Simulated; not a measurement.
Computed results, one entry a study.

```
GeCl2 monolayer (1T): from the cell to its phonons
1.0
     3.79046    0.00000    0.00000
    -1.89523    3.28263    0.00000
     0.00000    0.00000   29.20000
Ge Cl
1 2
Direct
  0.00000 0.00000 0.34247
  0.33333 0.66667 0.39272
  0.66667 0.33333 0.29221
# method: DFT LDA, scalar-relativistic, plane waves, PAW
# program: unnamed code
# settings of one run: cutoff 420 eV, 9×9×1 k-mesh, 3×3×1 q-mesh, fixed occupations
# cost: 2 runs, 5.9 min in all on 8 threads of Arm Neoverse V2, shared host (the runs of this entry)
# notes: Values taken over the cell’s volume include its vacuum. The program’s warnings: phonon interpolation lacks quadrupole term, symmetry narrowed by fft grid and vibrations at or below zero. In a sheet or slab the interpolated bending branch near Γ is rough, since the rotational sum rule isn’t imposed. The starting cell was built on a prototype and not taken from a measurement. These are harmonic frequencies at zero temperature: anharmonic shifts, linewidths and thermal expansion are left out.
# space group (within 0.01 Å): P-3m1
# area per atom: 4.15 Å²
# gap on the k-mesh: 2.48 eV
# highest optical mode at the zone centre (no LO-TO term): 268 cm⁻¹
# lowest optical zone-centre mode: 72.1 cm⁻¹
# largest Born charge (third of the trace): 2.96 e
# lowest mode on the q mesh (acoustic modes at Γ apart): -73.7 cm⁻¹
# highest frequency on the path or at a solved wavevector: 268 cm⁻¹
# imaginary modes on the 3×3×1 q mesh: yes
```

[Logs are printed without paths, hosts, clocks, repeated set-up lines and the standing remarks that a program may print on its own settings, such as how far it seeks lower states.]

[Hosts, paths, dates, database ids (printed as entryN), source tags and the programs' standing remarks are cut or masked in the printed files.]
